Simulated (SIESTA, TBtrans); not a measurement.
# Transport through two Na(110) faces with their outer planes 2.6 Å apart, first of a series, part 2 of 2

Aim: the trend of the conductance over a series that starts from two Na(110) faces with their outer planes 2.6 Å apart. The current runs along the third cell vector; the first and last atoms are layers of the leads.

SIESTA 5.4.2 and TBtrans 5.4.2; PBE, numerical atomic orbitals (SZP), PseudoDojo norm-conserving files converted to PSML; Green functions with half-infinite leads (the session's first sound run).

So far, transmission at the Fermi level: step 4 (transmission at zero bias, case gap 2.6 Å) 0.828; step 6 (another cell, case gap 3.1 Å) 0.857; step 8 (another cell, case gap 3.6 Å) 0.749. Also open channels of the lead: step 4 0.863; step 6 0.863.

### Step 9. The junction at zero bias, case gap 4.1 Å

This step: PBE, numerical atomic orbitals (SZP), PseudoDojo norm-conserving files converted to PSML; periodic run of the junction (SIESTA 5.4.2).

Changed here: gap 4.1 Å.

The input, DEV.fdf:

```
SystemLabel DEV
NumberOfAtoms 12
NumberOfSpecies 1
%block ChemicalSpeciesLabel
  1 11 Na
%endblock ChemicalSpeciesLabel
LatticeConstant 1.0 Ang
%block LatticeVectors
  4.200000 0.000000 0.000000
  2.100000 2.969848 0.000000
  0.000000 0.000000 36.768333
%endblock LatticeVectors
AtomicCoordinatesFormat Ang
%block AtomicCoordinatesAndAtomicSpecies
  0.000000 0.000000 1.484924 1
  2.100000 0.000000 4.454773 1
  0.000000 0.000000 7.424621 1
  2.100000 0.000000 10.394470 1
  0.000000 0.000000 13.364318 1
  2.100000 0.000000 16.334167 1
  0.000000 0.000000 20.434167 1
  2.100000 0.000000 23.404015 1
  0.000000 0.000000 26.373864 1
  2.100000 0.000000 29.343712 1
  0.000000 0.000000 32.313561 1
  2.100000 0.000000 35.283409 1
%endblock AtomicCoordinatesAndAtomicSpecies
XC.Functional GGA
XC.Authors PBE
PAO.BasisSize SZP
PAO.EnergyShift 0.01 Ry
PAO.SplitNorm 0.15
Mesh.Cutoff 300 Ry
ElectronicTemperature 300 K
Spin non-polarized
MaxSCFIterations 200
SCF.MustConverge true
SCF.DM.Tolerance 0.0001
SCF.H.Tolerance 0.001 eV
SCF.Mixer.Method Pulay
SCF.Mixer.Weight 0.05
SCF.Mixer.History 10
WriteMullikenPop 1
%block kgrid.MonkhorstPack
  6 0 0 0.0
  0 8 0 0.0
  0 0 2 0.0
%endblock kgrid.MonkhorstPack
%block TS.Elecs
  Left
  Right
%endblock TS.Elecs
%block TS.Elec.Left
  HS ELEC.TSHS
  DM-init bulk
  chemical-potential Left
  semi-inf-direction -A3
  electrode-position 1
  bulk true
  Eta 0.0001 eV
  Out-of-core true
  tbt.Out-of-core false
%endblock TS.Elec.Left
%block TS.Elec.Right
  HS ELEC.TSHS
  DM-init bulk
  chemical-potential Right
  semi-inf-direction +A3
  electrode-position end -1
  bulk true
  Eta 0.0001 eV
  Out-of-core true
  tbt.Out-of-core false
%endblock TS.Elec.Right
%block TS.ChemPots
  Left
  Right
%endblock TS.ChemPots
%block TS.ChemPot.Left
  mu V/2
  contour.eq
    begin
      C-Left
      T-Left
    end
%endblock TS.ChemPot.Left
%block TS.Contour.C-Left
  part circle
  from -80.0 eV + V/2 to -10 kT + V/2
  points 40
  method g-legendre
%endblock TS.Contour.C-Left
%block TS.Contour.T-Left
  part tail
  from prev to inf
  points 10
  method g-fermi
%endblock TS.Contour.T-Left
%block TS.ChemPot.Right
  mu -V/2
  contour.eq
    begin
      C-Right
      T-Right
    end
%endblock TS.ChemPot.Right
%block TS.Contour.C-Right
  part circle
  from -80.0 eV - V/2 to -10 kT - V/2
  points 40
  method g-legendre
%endblock TS.Contour.C-Right
%block TS.Contour.T-Right
  part tail
  from prev to inf
  points 10
  method g-fermi
%endblock TS.Contour.T-Right
TS.Elecs.Neglect.Principal true
TS.Contours.Eq.Pole 2.5 eV
%block TS.Contours.nEq
  neq
%endblock TS.Contours.nEq
%block TS.Contour.nEq.neq
  part line
  from -|V|/2 - 5 kT to |V|/2 + 5 kT
  delta 0.02 eV
  method mid-rule
%endblock TS.Contour.nEq.neq
Diag.ParallelOverK true
SaveElectrostaticPotential true
DM.UseSaveDM true
SolutionMethod diagon
TS.HS.Save true
```

On the command line:

```
OMP_NUM_THREADS=1 mpirun -n 2 siesta DEV.fdf > s3.scf0.out
```

Elapsed: 20 s, on 2 MPI ranks of Arm Neoverse V1, shared host; peak memory 0.53 GiB.

Counted from each run's Fermi level, the end layer's on-site energies lie 0.0016 eV from those of the bulk electrode, a small step on average.

### Step 10. T(E) at 0 V, case gap 4.1 Å

This step: PBE, numerical atomic orbitals (SZP), PseudoDojo norm-conserving files converted to PSML; Hamiltonian of the periodic cell between leads' self-energies (TBtrans 5.4.2).

The input, TBT.fdf:

```
TS.Voltage 0 eV
TBT.HS DEV.TSHS
%block TBT.k
  12 0 0 0.0
  0 14 0 0.0
  0 0 1 0.0
%endblock TBT.k
%block TBT.Contour.line
  from -1.02 eV to 1.02 eV
  delta 0.04 eV
  method mid-rule
%endblock TBT.Contour.line
TBT.T.Bulk true
TBT.DOS.Gf true
TBT.T.Eig 0
TBT.Elecs.Eta 0.0001 eV
%include DEV.fdf
```

On the command line:

```
OMP_NUM_THREADS=1 mpirun -n 2 tbtrans TBT.fdf > s3.tbt0.out
```

It took 12 s on 2 MPI ranks; peak memory 0.19 GiB.

One spin. The transmission by energy, zero at the Fermi level:

energy (eV), transmission and a bar from the least value:
```
   -1.000      0.357 
   -0.920      0.377 #
   -0.880      0.388 ##
   -0.800      0.406 ###
   -0.720      0.423 #####
   -0.640      0.442 ######
   -0.600      0.451 #######
   -0.520      0.471 ########
   -0.440      0.490 #########
   -0.360      0.509 ###########
   -0.320      0.520 ############
   -0.240      0.542 #############
   -0.160      0.562 ###############
   -0.120      0.571 ###############
   -0.040      0.592 #################
    0.000      0.604 ##################
    0.040      0.615 ##################
    0.120      0.635 ####################
    0.160      0.645 #####################
    0.240      0.666 ######################
    0.320      0.684 #######################
    0.360      0.694 ########################
    0.440      0.714 ##########################
    0.520      0.734 ###########################
    0.600      0.754 ############################
    0.640      0.763 #############################
    0.720      0.777 ##############################
    0.800      0.767 #############################
    0.880      0.741 ###########################
    0.920      0.742 ###########################
    1.000      0.692 ########################
```

The conductance is 0.603 G0, 27 % under that of the case gap 2.6 Å. Per area that is a resistance of 0.00267 Ω µm², or 0.794 fΩ m² once the contact resistance of the lead's 0.8590 channels (thermal mean) is taken off.

### Step 11. Self-consistent junction, 0 V, case gap 4.6 Å

This step: PBE, numerical atomic orbitals (SZP), PseudoDojo norm-conserving files converted to PSML; periodic run of the junction (SIESTA 5.4.2).

Changed here: gap 4.6 Å.

DEV.fdf, as its differences from that of step 9:

```diff
@@ -10,3 +10,3 @@
   2.100000 2.969848 0.000000
-  0.000000 0.000000 36.768333
+  0.000000 0.000000 37.268333
 %endblock LatticeVectors
@@ -20,8 +20,8 @@
   2.100000 0.000000 16.334167 1
-  0.000000 0.000000 20.434167 1
-  2.100000 0.000000 23.404015 1
-  0.000000 0.000000 26.373864 1
-  2.100000 0.000000 29.343712 1
-  0.000000 0.000000 32.313561 1
-  2.100000 0.000000 35.283409 1
+  0.000000 0.000000 20.934167 1
+  2.100000 0.000000 23.904015 1
+  0.000000 0.000000 26.873864 1
+  2.100000 0.000000 29.843712 1
+  0.000000 0.000000 32.813561 1
+  2.100000 0.000000 35.783409 1
 %endblock AtomicCoordinatesAndAtomicSpecies
```

On the command line:

```
OMP_NUM_THREADS=1 mpirun -n 2 siesta DEV.fdf > s4.scf0.out
```

Wall time 23 s (2 MPI ranks); peak memory 0.55 GiB.

Counted from each run's Fermi level, the end layer's on-site energies lie 0.0070 eV from those of the bulk electrode, a small step on average.

### Step 12. T(E) at 0 V, case gap 4.6 Å

This step: PBE, numerical atomic orbitals (SZP), PseudoDojo norm-conserving files converted to PSML; Hamiltonian of the periodic cell between leads' self-energies (TBtrans 5.4.2).

TBT.fdf is that of step 10.

On the command line:

```
OMP_NUM_THREADS=1 mpirun -n 2 tbtrans TBT.fdf > s4.tbt0.out
```

Run time: 12 s. Hardware: 2 MPI ranks; peak memory 0.19 GiB.

One spin. Table of transmission by energy, zero at the Fermi level:

```
energy (eV)  transmission
     -1.000         0.236
     -0.920         0.251
     -0.800         0.275
     -0.720         0.291
     -0.600         0.316
     -0.520         0.334
     -0.440         0.351
     -0.320         0.379
     -0.240         0.399
     -0.160         0.418
     -0.040         0.447
      0.000         0.458
      0.040         0.468
      0.160         0.499
      0.240         0.519
      0.320         0.539
      0.440         0.569
      0.520         0.589
      0.600         0.608
      0.720         0.628
      0.800         0.624
      0.920         0.614
      1.000         0.578
```

The conductance is 0.458 G0, 0.55 times that of the case gap 2.6 Å. Per area that is a resistance of 0.00352 Ω µm², or 1.64 fΩ m² once the contact resistance of the lead's 0.8590 channels (thermal mean) is taken off.

### Step 13. The junction at zero bias, case gap 5.2 Å

This step: PBE, numerical atomic orbitals (SZP), PseudoDojo norm-conserving files converted to PSML; periodic run of the junction (SIESTA 5.4.2).

Changed here: gap 5.2 Å.

DEV.fdf, as its differences from that of step 11:

```diff
@@ -10,3 +10,3 @@
   2.100000 2.969848 0.000000
-  0.000000 0.000000 37.268333
+  0.000000 0.000000 37.868333
 %endblock LatticeVectors
@@ -20,8 +20,8 @@
   2.100000 0.000000 16.334167 1
-  0.000000 0.000000 20.934167 1
-  2.100000 0.000000 23.904015 1
-  0.000000 0.000000 26.873864 1
-  2.100000 0.000000 29.843712 1
-  0.000000 0.000000 32.813561 1
-  2.100000 0.000000 35.783409 1
+  0.000000 0.000000 21.534167 1
+  2.100000 0.000000 24.504015 1
+  0.000000 0.000000 27.473864 1
+  2.100000 0.000000 30.443712 1
+  0.000000 0.000000 33.413561 1
+  2.100000 0.000000 36.383409 1
 %endblock AtomicCoordinatesAndAtomicSpecies
```

On the command line:

```
OMP_NUM_THREADS=1 mpirun -n 2 siesta DEV.fdf > s5.scf0.out
```

Run time: 24 s. Hardware: 2 MPI ranks; peak memory 0.55 GiB.

Counted from each run's Fermi level, the end layer's on-site energies lie 0.012 eV from those of the bulk electrode, a small step on average.

### Step 14. Transmission at zero bias, case gap 5.2 Å

This step: PBE, numerical atomic orbitals (SZP), PseudoDojo norm-conserving files converted to PSML; Hamiltonian of the periodic cell between leads' self-energies (TBtrans 5.4.2).

TBT.fdf is that of step 12.

On the command line:

```
OMP_NUM_THREADS=1 mpirun -n 2 tbtrans TBT.fdf > s5.tbt0.out
```

It took 12 s on 2 MPI ranks; peak memory 0.2 GiB.

One spin. The transmission by energy, zero at the Fermi level:

energy (eV), transmission and a bar from the least value:
```
   -1.000      0.125 
   -0.920      0.136 #
   -0.800      0.153 ##
   -0.720      0.165 ###
   -0.600      0.184 #####
   -0.520      0.198 ######
   -0.440      0.212 #######
   -0.320      0.235 #########
   -0.240      0.252 ###########
   -0.160      0.269 ############
   -0.040      0.295 ###############
    0.000      0.305 ###############
    0.040      0.315 ################
    0.160      0.344 ###################
    0.240      0.364 ####################
    0.320      0.384 ######################
    0.440      0.415 #########################
    0.520      0.435 ###########################
    0.600      0.454 ############################
    0.720      0.475 ##############################
    0.800      0.474 ##############################
    0.920      0.475 ##############################
    1.000      0.451 ############################
```

The conductance is 0.305 G0, 0.37 times that of the case gap 2.6 Å. Per area that is a resistance of 0.00528 Ω µm², or 3.40 fΩ m² once the contact resistance of the lead's 0.8590 channels (thermal mean) is taken off.

### Step 15. Comparing the runs

The runs compared:

```
     case  conductance (G₀)  thermopower (μV/K)
gap 2.6 Å            0.8251              -2.981
gap 3.1 Å            0.8528              -2.810
gap 3.6 Å            0.7477              -3.005
gap 4.1 Å            0.6034              -3.359
gap 4.6 Å            0.4577              -4.162
gap 5.2 Å            0.3050              -5.693
```

The runs together. The transmission by energy, zero at the Fermi level:

```
energy (eV)  gap 2.6 Å  gap 3.1 Å  gap 3.6 Å  gap 4.1 Å  gap 4.6 Å  gap 5.2 Å
     -1.000      0.558      0.584      0.487      0.357      0.236      0.125
     -0.920      0.588      0.626      0.511      0.377      0.251      0.136
     -0.800      0.613      0.633      0.542      0.406      0.275      0.153
     -0.680      0.633      0.655      0.565      0.432      0.299      0.171
     -0.600      0.657      0.679      0.587      0.451      0.316      0.184
     -0.520      0.681      0.703      0.609      0.471      0.334      0.198
     -0.400      0.710      0.737      0.638      0.500      0.360      0.220
     -0.280      0.751      0.783      0.673      0.531      0.389      0.243
     -0.200      0.775      0.798      0.697      0.552      0.408      0.260
     -0.120      0.783      0.800      0.712      0.571      0.427      0.277
      0.000      0.828      0.857      0.749      0.604      0.458      0.305
      0.120      0.852      0.871      0.779      0.635      0.489      0.334
      0.200      0.871      0.894      0.799      0.656      0.509      0.354
      0.280      0.880      0.902      0.813      0.675      0.529      0.374
      0.400      0.913      0.940      0.842      0.704      0.560      0.404
      0.520      0.950      0.976      0.875      0.734      0.589      0.435
      0.600      0.982       1.01      0.901      0.754      0.608      0.454
      0.680       1.02       1.06      0.926      0.772      0.623      0.470
      0.720       1.02       1.06      0.934      0.777      0.628      0.475
      0.800       1.01       1.05      0.921      0.767      0.624      0.474
      0.920      0.938      0.969      0.870      0.742      0.614      0.475
      1.000      0.870      0.903      0.807      0.692      0.578      0.451
```

### Step 16. The series

This step: conductance over a series of junctions (SIESTA post-processed).

The members are gathered to read the trend.

The conductance by gap:

```
gap (Å)  conductance (G0 = 2e²/h, a cell)
   2.60                             0.825
   3.10                             0.853
   3.60                             0.748
   4.10                             0.603
   4.60                             0.458
   5.20                             0.305
```

### Step 17. What came out

```json
{
  "conductance, gap 2.6 Å": "0.825 G₀",
  "conductance, gap 5.2 Å": "0.305 G₀"
}
```

The conductance goes from 0.825 to 0.305 G0 as the gap goes from 2.6 to 5.2 Å, not monotonically: its largest value, 0.853 G0, lies at 3.1 and its least, 0.305 G0, at 5.2. Even the widest spacing passes over 30 % of the lead's channels, so this range is contact, not tunnelling. In the case gap 2.6 Å the junction passes 96 % of what the lead's channels allow, close to ballistic. The geometry stands as built, unrelaxed. The transverse mesh and the energy step were not refined, so the conductance is not shown to be converged. Of the session's 22 records, 8 are not shown: repeated electrode runs and relaxations, cycles of the same form as earlier ones, some side tests of settings, or summaries that rest on unsound runs.

[Logs are printed without paths, hosts, clocks, repeated set-up lines and the standing remarks that a program may print on its own settings, such as how far it seeks lower states.]

[Hosts, paths, dates, database ids (printed as entryN), source tags and the programs' standing remarks are cut or masked in the printed files.]
